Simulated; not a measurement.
# Calculated records

### Random alloy of the monoclinic HfO2-TiO2 line, x = 0.1875 (96 atoms): from LDA to hybrid functionals

The cell holds 96 atoms: 26 Hf, 6 Ti and 64 O. Its edges and angles: a = 10.183 Å, b = 10.282 Å, c = 10.540 Å, α = 90.0°, β = 99.6°, γ = 90.0°. It derives from HfO2 (monoclinic HfO2-TiO2) and TiO2, repeated 2×2×2. monoclinic HfO2-TiO2: 96 atoms, 6 of 32 Hf sites given to Ti at random, cell and internal coordinates interpolated linearly between the end members (Vegard's rule); not relaxed, displaced by a Gaussian of 0.02 A. Lattice constants are starting values near those of PBE.

```yaml
method: Kohn-Sham DFT, PBE, PAW (set soft_2), plane waves (and 4 further levels or steps)
program: unnamed code
settings_of_one_run: cutoff 420 eV, 1×1×1 k-mesh, fixed occupations, threads 4, repeats 1×1×1, PAW set soft 2
cost: 6 runs, 6.2 min in all on 4 threads of AMD EPYC 9B45 (Zen 5), shared host (the runs of this entry)
notes: One k-point samples the zone, so gaps and level spacings can miss the band edges. The geometry was built by rule, was displaced at random and isn’t relaxed at this level: its force components are 0.62 eV/Å r.m.s. The host structure and its lattice constant were typed by rule, without a check against the phase diagram. Spin–orbit coupling is left out, which matters for the levels of the heavy elements.
free_energy_per_atom: -4794.0628 eV/atom
density: 9.082 g/cm³
pressure: 4.216 GPa
r_m_s_force_component: 0.6201 eV/Å
spacing_of_highest_filled_and_lowest_empty_level: 2.149 eV
wall_time_of_the_6_dft_runs: 6.2 min
```

In order of size, the gap is 2.08 eV (LDA), 2.13 eV (PBEsol), 2.15 eV (PBE), 2.46 eV (r2SCAN) and 3.62 eV (HSE06). Among the changes of functional, dispersion, potentials or spin set against this reference, functional HSE06 moves the forces most, by 102 meV/Å r.m.s. (16 %).

[Logs are printed without paths, hosts, clocks, repeated set-up lines and the standing remarks that a program may print on its own settings, such as how far it seeks lower states.]

[Hosts, paths, dates, database ids (printed as entryN), source tags and the programs' standing remarks are cut or masked in the printed files.]
